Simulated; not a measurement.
## Slab bands of 1 layer of Li on Au(111)

Aim: the slab bands of 1 layer of Li on Au(111), with their weight on the outer layers.

Calculated with an electronic-structure code; plane-wave DFT, LDA, built-in PAW, in the first sound run; inputs show where later runs differ.

## Step 1: Starting point

The cell holds 9 atoms: 8 Au and 1 Li. Cell: a = 2.885 Å, b = 2.885 Å, c = 36.845 Å, α = 90.0°, β = 90.0°, γ = 60.0°. Vacuum lies along c.

## Step 2: Relaxation

The structure is relaxed first, because levels and dipoles at a surface follow the positions of the outer atoms.

input.yaml

```yaml
crystal:
  lattice:
    - [2.8849956672, 0.0, 0.0]
    - [1.4424978336, 2.4984795376, 0.0]
    - [0.0, 0.0, 36.8447127863]
  atoms:
    - { symbol: Au, position: [0.3333333333, 0.3333333333, 0.244268426] }
    - { symbol: Au, position: [0.6666666667, 0.6666666667, 0.3082013195] }
    - { symbol: Au, position: [0.0, 0.0, 0.372134213] }
    - { symbol: Au, position: [0.3333333333, 0.3333333333, 0.4360671065] }
    - { symbol: Au, position: [0.6666666667, 0.6666666667, 0.5] }
    - { symbol: Au, position: [0.0, 0.0, 0.5639328935] }
    - { symbol: Au, position: [0.3333333333, 0.3333333333, 0.627865787] }
    - { symbol: Au, position: [0.6666666667, 0.6666666667, 0.6917986805] }
    - { symbol: Li, position: [0.0, 0.0, 0.755731574] }
kpoints:
  mp_grid: { grid: [18, 18, 1] }
hamiltonian:
  xc: lda
scf:
  occupations: { method: fermi_dirac, width: 0.1 }
  convergence: { dr2_threshold: 1.0e-08 }
efield:
  axis: 3
  dipole_correction: true
  ramp_position: 0.97
  ramp_width: 0.06
relax:
  f_tol: 0.01
  max_steps: 60
  constraints: [{ sites: [2, 3, 4, 5] }]
output:
  write_potential: true
  write_density: true
  volumetric_format: npy
```

Run with:

```sh
dft run input.yaml --threads 8 --pin off --max-ram 12288MiB --backend cpu --events-out ev --progress --plain --runs-dir out
```

Numbers of over 12 decimals in the logs are rounded to 6 here.

The program printed:

```text
Engine: dft, aarch64-unknown-linux-gnu
Pseudopotentials: kind: paw
Pseudopotential: Au, paw, valence charge 19, recommended cutoff 420 eV (normal), Au.paw
Pseudopotential: Li, paw, valence charge 3, recommended cutoff 420 eV (normal), Li.paw
Functional definition: SPW92
  exchange = slater_x
  correlation = pw_c
Crystal: 9 atoms, lattice volume = 265.580 Å³
Basis set: ecut = 420 eV, 5199 PW (Γ)
Bands: 93, of which v1, the nominal top of the filled ones, is band 78 counted from 1 (77 counted from 0)
Symmetry: 6 space group operations
Space group: P3m1 (ITA 156), of the structure as read, at distance tolerance 6.4e-5 Å
k-points: 37 of 324 (time reversal used)
Non-local potential: Au, projectors of the file, l = 0: 3, l = 1: 2, l = 2: 2, l = 3: 1
Non-local potential: Li, projectors of the file, l = 0: 3, l = 1: 2, l = 2: 1
PAW form: soft (Blöchl's): semilocal exchange-correlation on the pseudo side does not see the compensation charge
PAW frozen core: Au, regenerated for the run's functional, and the local potential with it (the file was generated under x = pbe(κ = 0.804, μ = 0.219515), c = pbe(β = 0.066725))
PAW one-centre angular grid: Au, 590 points (default); XC on 64 Gauss nodes
PAW one-centre angular grid: Li, 110 points (default); XC on 64 Gauss nodes
Initial density: superposition of atomic densities (neutral atoms: chi_scale 0, normalization atom), corrected by the library's trained network
Initial wavefunctions: pseudopotential atomic-orbital guess
Functional: x = slater, c = lda
SCF iter   1: F=—  HF=-103120.871945 eV  |F-HF|=—  |Δ(HF+E_count)|=         —  Δρ=8.13e-3  dr2=4.87e0  ethr=1.77e-3  p=0.055 e·Å  D=3.75e-2 V/Å  ΔV_dip=-1.38 eV  dr2_dipole=9.98e-1  V_vac-E_F(+/−)=3.62/5.00 eV  ⟨swp⟩=7.5  Hψ=13859  notcnv=0  defer=107
efield: sawtooth ramp at fractional position 0.9700 (set: `efield.ramp_position`, or a place that a band, a saddle search or an elastic batch's reference lends), width 0.0600; the density the first Hamiltonian is built on has a dipole p = 0.055 e·Å; the dipole correction subtracts the counter field D = 3.75e-2 V/Å, which shifts the + side's vacuum level by -1.38 eV against the − side's; the planar-averaged density in the ramp window peaks in size at 1.4e-5 e/Å³
preconditioner: auto → LDOS  [metal: Δε(μ)=0.013 eV  Ē_g=8.877 eV  σ=0.100 eV  W_gap=0.03  n_scr=28 (ndim 8)  ℏωp=21.5 eV  f_vac=0.415  D(μ)=3.49/eV (n_scr^D=18)  β→1.0]
SCF iter   2: F=—  HF=-103120.781813 eV  |F-HF|=—  |Δ(HF+E_count)|=   9.01e-2  Δρ=3.83e-3  dr2=7.70e-2  ethr=1.77e-3  p=0.067 e·Å  D=4.54e-2 V/Å  ΔV_dip=-1.67 eV  dr2_dipole=3.52e-3  V_vac-E_F(+/−)=3.89/5.56 eV  ⟨swp⟩=2.1  Hψ=4228  notcnv=0  defer=138
SCF iter   3: F=—  HF=-103120.775631 eV  |F-HF|=—  |Δ(HF+E_count)|=   6.18e-3  Δρ=2.48e-3  dr2=2.69e-2  ethr=4.97e-5  p=0.063 e·Å  D=4.28e-2 V/Å  ΔV_dip=-1.58 eV  dr2_dipole=7.99e-4  V_vac-E_F(+/−)=3.92/5.50 eV  ⟨swp⟩=2.1  Hψ=5566  notcnv=0  defer=150
SCF iter   4: F=—  HF=-103120.770919 eV  |F-HF|=—  |Δ(HF+E_count)|=   4.71e-3  Δρ=6.63e-4  dr2=1.52e-3  ethr=1.74e-5  p=0.065 e·Å  D=4.45e-2 V/Å  ΔV_dip=-1.64 eV  dr2_dipole=2.59e-5  V_vac-E_F(+/−)=3.92/5.56 eV  ⟨swp⟩=2.1  Hψ=5262  notcnv=0  defer=150
SCF iter   5: F=—  HF=-103120.770516 eV  |F-HF|=—  |Δ(HF+E_count)|=   4.04e-4  Δρ=1.18e-4  dr2=1.14e-4  ethr=9.82e-7  p=0.065 e·Å  D=4.45e-2 V/Å  ΔV_dip=-1.64 eV  dr2_dipole=1.51e-5  V_vac-E_F(+/−)=3.92/5.56 eV  ⟨swp⟩=3.0  Hψ=6131  notcnv=0  defer=150
SCF iter   6: F=—  HF=-103120.770490 eV  |F-HF|=—  |Δ(HF+E_count)|=   2.60e-5  Δρ=7.86e-5  dr2=2.42e-5  ethr=7.37e-8  p=0.065 e·Å  D=4.46e-2 V/Å  ΔV_dip=-1.64 eV  dr2_dipole=3.05e-6  V_vac-E_F(+/−)=3.92/5.57 eV  ⟨swp⟩=2.1  Hψ=4975  notcnv=0  defer=150
SCF iter   7: F=—  HF=-103120.770505 eV  |F-HF|=—  |Δ(HF+E_count)|=   1.51e-5  Δρ=1.32e-5  dr2=1.26e-6  ethr=1.56e-8  p=0.066 e·Å  D=4.47e-2 V/Å  ΔV_dip=-1.65 eV  dr2_dipole=4.78e-7  V_vac-E_F(+/−)=3.92/5.57 eV  ⟨swp⟩=2.4  Hψ=5871  notcnv=0  defer=150
SCF iter   8: F=—  HF=-103120.770352 eV  |F-HF|=—  |Δ(HF+E_count)|=   1.53e-4  Δρ=3.24e-6  dr2=8.63e-8  ethr=8.11e-10  p=0.066 e·Å  D=4.47e-2 V/Å  ΔV_dip=-1.65 eV  dr2_dipole=2.16e-8  V_vac-E_F(+/−)=3.92/5.57 eV  ⟨swp⟩=2.5  Hψ=5253  notcnv=0  defer=128
SCF iter   9: F=—  HF=-103120.770352 eV  |F-HF|=—  |Δ(HF+E_count)|=   8.00e-9  Δρ=1.48e-6  dr2=1.27e-8  ethr=6.45e-12  p=0.066 e·Å  D=4.47e-2 V/Å  ΔV_dip=-1.65 eV  dr2_dipole=4.30e-10  V_vac-E_F(+/−)=3.92/5.57 eV  ⟨swp⟩=9.9  Hψ=23925  notcnv=0
SCF iter  10: F=-103120.770352 eV  HF=-103120.770352 eV  |F-HF|=2.14e-9  |Δ(HF+E_count)|=   1.66e-9  Δρ=8.71e-7  dr2=3.71e-9  ethr=6.45e-12  p=0.066 e·Å  D=4.47e-2 V/Å  ΔV_dip=-1.65 eV  dr2_dipole=2.12e-13  V_vac-E_F(+/−)=3.92/5.57 eV  ⟨swp⟩=9.2  Hψ=21510  notcnv=0
SCF 1 converged in 10 iterations: F = -103120.770352 eV  dr2 = 3.71e-9
  greatest PAW one-centre occupation: 1.003 electrons in one spin orbital (limit 2), on the Au atom at site 7 (counted from 0), in its partial waves of l = 0
relax step   1: F+E_penalty+E_count = -103120.77035180 eV  Δ(F+E_penalty+E_count) = +0.000e0 eV  max|allowed force component| = 7.264e-1 eV/Å  Δτ_max = 0.0000 Å  (10 SCF iters, accepted)
Initial density: handed on by an earlier stage of this run
Initial wavefunctions: those handed on with the density
iter 1 solved again at ethr=8.43e-5 eV; its pass at ethr=3.10e-3 eV (dr2=1.31e-1 eV) is discarded
SCF iter   1: F=—  HF=-103120.957621 eV  |F-HF|=—  |Δ(HF+E_count)|=         —  Δρ=4.24e-3  dr2=1.41e-1  ethr=8.43e-5  p=0.066 e·Å  D=4.47e-2 V/Å  ΔV_dip=-1.65 eV  dr2_dipole=1.80e-3  V_vac-E_F(+/−)=3.93/5.58 eV  ⟨swp⟩=2.0  Hψ=12487  notcnv=0  defer=145
efield: sawtooth ramp at fractional position 0.9700 (set: `efield.ramp_position`, or a place that a band, a saddle search or an elastic batch's reference lends), width 0.0600; the density the first Hamiltonian is built on has a dipole p = 0.066 e·Å; the dipole correction subtracts the counter field D = 4.47e-2 V/Å, which shifts the + side's vacuum level by -1.65 eV against the − side's; the planar-averaged density in the ramp window peaks in size at 8.0e-6 e/Å³
preconditioner: auto → LDOS  [metal: Δε(μ)=0.025 eV  Ē_g=9.124 eV  σ=0.100 eV  W_gap=0.06  n_scr=28 (ndim 8)  ℏωp=21.5 eV  f_vac=0.421  D(μ)=3.15/eV (n_scr^D=16)  β→1.0]
SCF iter   2: F=—  HF=-103120.944797 eV  |F-HF|=—  |Δ(HF+E_count)|=   1.28e-2  Δρ=3.16e-3  dr2=1.19e-1  ethr=8.43e-5  p=0.075 e·Å  D=5.12e-2 V/Å  ΔV_dip=-1.89 eV  dr2_dipole=2.18e-2  V_vac-E_F(+/−)=3.72/5.60 eV  ⟨swp⟩=2.1  Hψ=6272  notcnv=0  defer=145
[...]
SCF iter   9: F=—  HF=-103120.970651 eV  |F-HF|=—  |Δ(HF+E_count)|=   2.13e-8  Δρ=2.39e-6  dr2=4.44e-8  ethr=1.65e-10  p=0.080 e·Å  D=5.42e-2 V/Å  ΔV_dip=-2.00 eV  dr2_dipole=1.34e-9  V_vac-E_F(+/−)=3.55/5.55 eV  ⟨swp⟩=2.1  Hψ=4959  notcnv=0  defer=151
SCF iter  10: F=-103120.970651 eV  HF=-103120.970651 eV  |F-HF|=1.67e-9  |Δ(HF+E_count)|=   6.81e-9  Δρ=8.40e-7  dr2=4.51e-9  ethr=6.45e-12  p=0.080 e·Å  D=5.42e-2 V/Å  ΔV_dip=-2.00 eV  dr2_dipole=3.26e-11  V_vac-E_F(+/−)=3.55/5.55 eV  ⟨swp⟩=10.4  Hψ=24170  notcnv=0
SCF 3 converged in 10 iterations: F = -103120.970651 eV  dr2 = 4.51e-9
  greatest PAW one-centre occupation: 1.003 electrons in one spin orbital (limit 2), on the Au atom at site 3 (counted from 0), in its partial waves of l = 0
relax step   3: F+E_penalty+E_count = -103120.97065123 eV  Δ(F+E_penalty+E_count) = -3.846e-2 eV  max|allowed force component| = 1.451e-1 eV/Å  Δτ_max = 0.1949 Å  (10 SCF iters, accepted)
[...]
relax step   4: F+E_penalty+E_count = -103120.97589327 eV  Δ(F+E_penalty+E_count) = -5.242e-3 eV  max|allowed force component| = 1.124e-2 eV/Å  Δτ_max = 0.0578 Å  (10 SCF iters, accepted)
SCF iter   1: F=—  HF=-103120.976061 eV  |F-HF|=—  |Δ(HF+E_count)|=         —  Δρ=1.33e-4  dr2=1.28e-4  ethr=7.54e-7  p=0.079 e·Å  D=5.39e-2 V/Å  ΔV_dip=-1.99 eV  dr2_dipole=6.98e-5  V_vac-E_F(+/−)=3.56/5.54 eV  ⟨swp⟩=2.9  Hψ=6108  notcnv=0  defer=158
efield: sawtooth ramp at fractional position 0.9700 (set: `efield.ramp_position`, or a place that a band, a saddle search or an elastic batch's reference lends), width 0.0600; the density the first Hamiltonian is built on has a dipole p = 0.079 e·Å; the dipole correction subtracts the counter field D = 5.39e-2 V/Å, which shifts the + side's vacuum level by -1.99 eV against the − side's; the planar-averaged density in the ramp window peaks in size at 6.3e-6 e/Å³
preconditioner: auto → LDOS  [metal: Δε(μ)=0.014 eV  Ē_g=9.170 eV  σ=0.100 eV  W_gap=0.04  n_scr=28 (ndim 8)  ℏωp=21.5 eV  f_vac=0.434  D(μ)=3.02/eV (n_scr^D=16)  β→1.0]
SCF iter   2: F=—  HF=-103120.976062 eV  |F-HF|=—  |Δ(HF+E_count)|=   9.00e-7  Δρ=9.02e-5  dr2=1.01e-4  ethr=8.23e-8  p=0.079 e·Å  D=5.40e-2 V/Å  ΔV_dip=-1.99 eV  dr2_dipole=1.58e-5  V_vac-E_F(+/−)=3.55/5.54 eV  ⟨swp⟩=2.5  Hψ=6565  notcnv=0  defer=158
SCF iter   3: F=—  HF=-103120.976059 eV  |F-HF|=—  |Δ(HF+E_count)|=   3.21e-6  Δρ=3.87e-5  dr2=1.04e-5  ethr=6.51e-8  p=0.079 e·Å  D=5.40e-2 V/Å  ΔV_dip=-1.99 eV  dr2_dipole=4.32e-7  V_vac-E_F(+/−)=3.55/5.54 eV  ⟨swp⟩=2.4  Hψ=5922  notcnv=0  defer=158
SCF iter   4: F=—  HF=-103120.975912 eV  |F-HF|=—  |Δ(HF+E_count)|=   1.47e-4  Δρ=6.45e-6  dr2=3.59e-7  ethr=6.69e-9  p=0.079 e·Å  D=5.40e-2 V/Å  ΔV_dip=-1.99 eV  dr2_dipole=8.00e-8  V_vac-E_F(+/−)=3.55/5.54 eV  ⟨swp⟩=3.0  Hψ=6961  notcnv=0  defer=158
SCF iter   5: F=—  HF=-103120.975912 eV  |F-HF|=—  |Δ(HF+E_count)|=   4.37e-8  Δρ=1.81e-6  dr2=5.58e-8  ethr=2.31e-10  p=0.079 e·Å  D=5.40e-2 V/Å  ΔV_dip=-1.99 eV  dr2_dipole=1.35e-8  V_vac-E_F(+/−)=3.55/5.54 eV  ⟨swp⟩=2.2  Hψ=5266  notcnv=0  defer=158
SCF iter   6: F=—  HF=-103120.975912 eV  |F-HF|=—  |Δ(HF+E_count)|=   1.73e-9  Δρ=9.34e-7  dr2=1.26e-8  ethr=6.45e-12  p=0.079 e·Å  D=5.39e-2 V/Å  ΔV_dip=-1.99 eV  dr2_dipole=1.53e-10  V_vac-E_F(+/−)=3.55/5.54 eV  ⟨swp⟩=10.0  Hψ=23864  notcnv=0
SCF iter   7: F=-103120.975912 eV  HF=-103120.975912 eV  |F-HF|=1.08e-9  |Δ(HF+E_count)|=  5.82e-10  Δρ=3.83e-7  dr2=1.77e-9  ethr=6.45e-12  p=0.079 e·Å  D=5.39e-2 V/Å  ΔV_dip=-1.99 eV  dr2_dipole=5.13e-11  V_vac-E_F(+/−)=3.55/5.54 eV  ⟨swp⟩=8.8  Hψ=20846  notcnv=0
SCF 5 converged in 7 iterations: F = -103120.975912 eV  dr2 = 1.77e-9
relax step   5: F+E_penalty+E_count = -103120.97591224 eV  Δ(F+E_penalty+E_count) = -1.897e-5 eV  max|allowed force component| = 2.304e-4 eV/Å  Δτ_max = 0.0036 Å  (7 SCF iters, accepted)
NSCF: frozen V_eff on 37 k-points
the band table was solved once a step of the walk had ended and its energy, with any forces and stress, was formed, with the checks that follow a solve (17195 applications of the Hamiltonian). They found nothing against the state; the energy, forces and stress were not computed again (output.eigenvalues in the input reference)
WARN: The output density's exchange-correlation potential varies sharply where the density is thin. Do not read a vacuum level from v_tot or v_xc, or from such a field of the output density. On a cell that repeats whose density bears no net charge and no dipole along the vacuum's axis use v_es (v_loc + v_h of the components); under efield.dipole_correction with no amplitude use v_es + v_field, which holds any externa [...]
SCF converged after 7 iterations
Free energy (F): -103120.975912 eV
Harris-Foulkes:  -103120.975912 eV  (|F-HF|=1.08e-9)
Internal energy: -103120.878260 eV  (E = F + TS)
E sigma→0 (E₀):  -103120.927086 eV
Entropy (-TS):   -0.097652 eV (-10.850 meV/atom)
Fermi energy:    8.618850 eV
Dipole field:    D = 0.053928 V/Å  (p = 0.079150 e·Å, saw-weighted, corrected)
Work function:   Φ+ = 3.5552 eV   Φ− = 5.5421 eV
Levels:          The Fermi level and band energies are counted from a zero that moves with the ramp; work functions are not
--- Per-component energies (eV) ---
  E_band       = -3552.896694
  E_kinetic    = 4862.840658
  E_local      = -445335.888088  (includes V_loc(G=0)·N_el)
  E_nonlocal   = 617.111529
  E_hartree    = 220728.136137
  E_xc         = -1824.003757
  E_vxc        = -2213.543614  (∫ρ·V_xc dr)
  E_paw        = -75405.732252  (= ΣΔE_a)
  E_vpaw       = -2947.830262  (= ΣTr[D̂ρ^β])
  E_aug_tail   = 0.010788  (compensation charges beyond the density's cutoff)
  E_efield     = 0.002134  (sawtooth field / dipole correction)
  E_vefield    = 8.114784  (∫n·V_field dr)
  E_ewald      = 193232.462851
  E_core_change = 4.181741  (= ΣΔE_core)
  E_smearing   = -0.097652  (= −TS)
  E_closure    = 0.000000  (closes the sum)
  Σ components = -103120.975912   (vs F -103120.975912, Δ=0.00e0)
--- Forces (eV/Å), atoms counted from 1 ---
  atom   1  Au     0.00000000     0.00000000    -0.00005127
  atom   2  Au     0.00000000     0.00000000     0.00023044
  atom   3  Au     0.00000000    -0.00000000     0.22216225
  atom   4  Au     0.00000000     0.00000000    -0.01777186
  atom   5  Au    -0.00000000     0.00000000     0.00263023
  atom   6  Au    -0.00000000    -0.00000000    -0.20722799
  atom   7  Au    -0.00000000    -0.00000000    -0.00022616
  atom   8  Au    -0.00000000    -0.00000000    -0.00012913
  atom   9  Li     0.00000000    -0.00000000     0.00011689
  max |Σ_I F_I| component: 2.67e-4 eV/Å
--- Band table (eV; the first three rows and the last of 37) ---
  k-point 0: bands = [... 74 lower, 6.1470, 6.1470, 6.4713, 6.4713, 6.6837, 6.6837, 6.8281, 8.1858, ... 11 higher]
  k-point 1: bands = [... 74 lower, 6.0890, 6.1523, 6.3705, 6.4770, 6.6894, 6.6936, 7.3743, 8.3837, ... 11 higher]
  k-point 2: bands = [... 74 lower, 6.0759, 6.1655, 6.4921, 6.5411, 6.7054, 7.2106, 7.9665, 8.8144, ... 11 higher]
  k-point 36: bands = [... 74 lower, 10.8330, 11.1116, 11.1379, 11.2190, 11.5125, 11.5836, 11.7999, 12.1875, ... 11 higher]
--- Relaxed structure (5 steps of the walk, 5 accepted, 0 SCFs on fresh bases) ---
  F+E_penalty+E_count = -103120.97591224 eV   max|allowed force component| = 2.304e-4 eV/Å
  atoms:
    - { symbol: Au, position: [0.333333, 0.333333, 0.246769] }
    - { symbol: Au, position: [0.666667, 0.666667, 0.309745] }
    - { symbol: Au, position: [0.0, 0.0, 0.372134] }
    - { symbol: Au, position: [0.333333, 0.333333, 0.4360671065] }
    - { symbol: Au, position: [0.666667, 0.666667, 0.500000] }
    - { symbol: Au, position: [0.0, 0.0, 0.563933] }
    - { symbol: Au, position: [0.333333, 0.333333, 0.626757] }
    - { symbol: Au, position: [0.666667, 0.666667, 0.691285] }
    - { symbol: Li, position: [-1.1392501719876314e-17, 0, 0.743679] }
```

Wall time 82 s (8 threads of Arm Neoverse V1, shared host); peak memory 1.5 GiB; 11 min of CPU time.

The steps of the relaxation:

```
step  energy less that of the first step (eV)  largest force component (eV/Å)
   1                                   0.0000                          0.7264
   2                                  -0.1618                          0.3524
   3                                  -0.2003                          0.1451
   4                                  -0.2055                          0.0112
   5                                  -0.2056                          0.0002
```

Forces are held to the 6 operations that the run works with; a distortion that breaks them can't arise in this run.

The atoms that moved most (Å):

```csv
atom,dx,dy,dz,length
Li9,0.000,0.000,-0.444,0.444
Au1,0.000,0.000,0.092,0.092
Au2,0.000,0.000,0.057,0.057
Au7,0.000,0.000,-0.041,0.041
Au8,0.000,0.000,-0.019,0.019
```

This step gave:

```
energy at zero smearing        : -103120.9271 eV
work function, upper face      : 3.555 eV
work function, lower face      : 5.542 eV
dipole along the normal        : 0.07915 e·Å
step between the vacuum levels : -1.987 eV
```

The relaxation took 5 steps and lowered the energy by 0.21 eV; the largest force on the free atoms ends at 2.3e-4 eV/Å.

The work function of the upper face is 3.56 eV.

[end of part 1 of 3]

[Logs are printed without paths, hosts, clocks, repeated set-up lines and the standing remarks that a program may print on its own settings, such as how far it seeks lower states.]

[Hosts, paths, dates, database ids (printed as entryN), source tags and the programs' standing remarks are cut or masked in the printed files.]

[Maps of the electrostatic potential energy from the program leave out the sawtooth potential of an applied field or a dipole correction, so their vacuum need not be flat; planar profiles and work functions include it.]
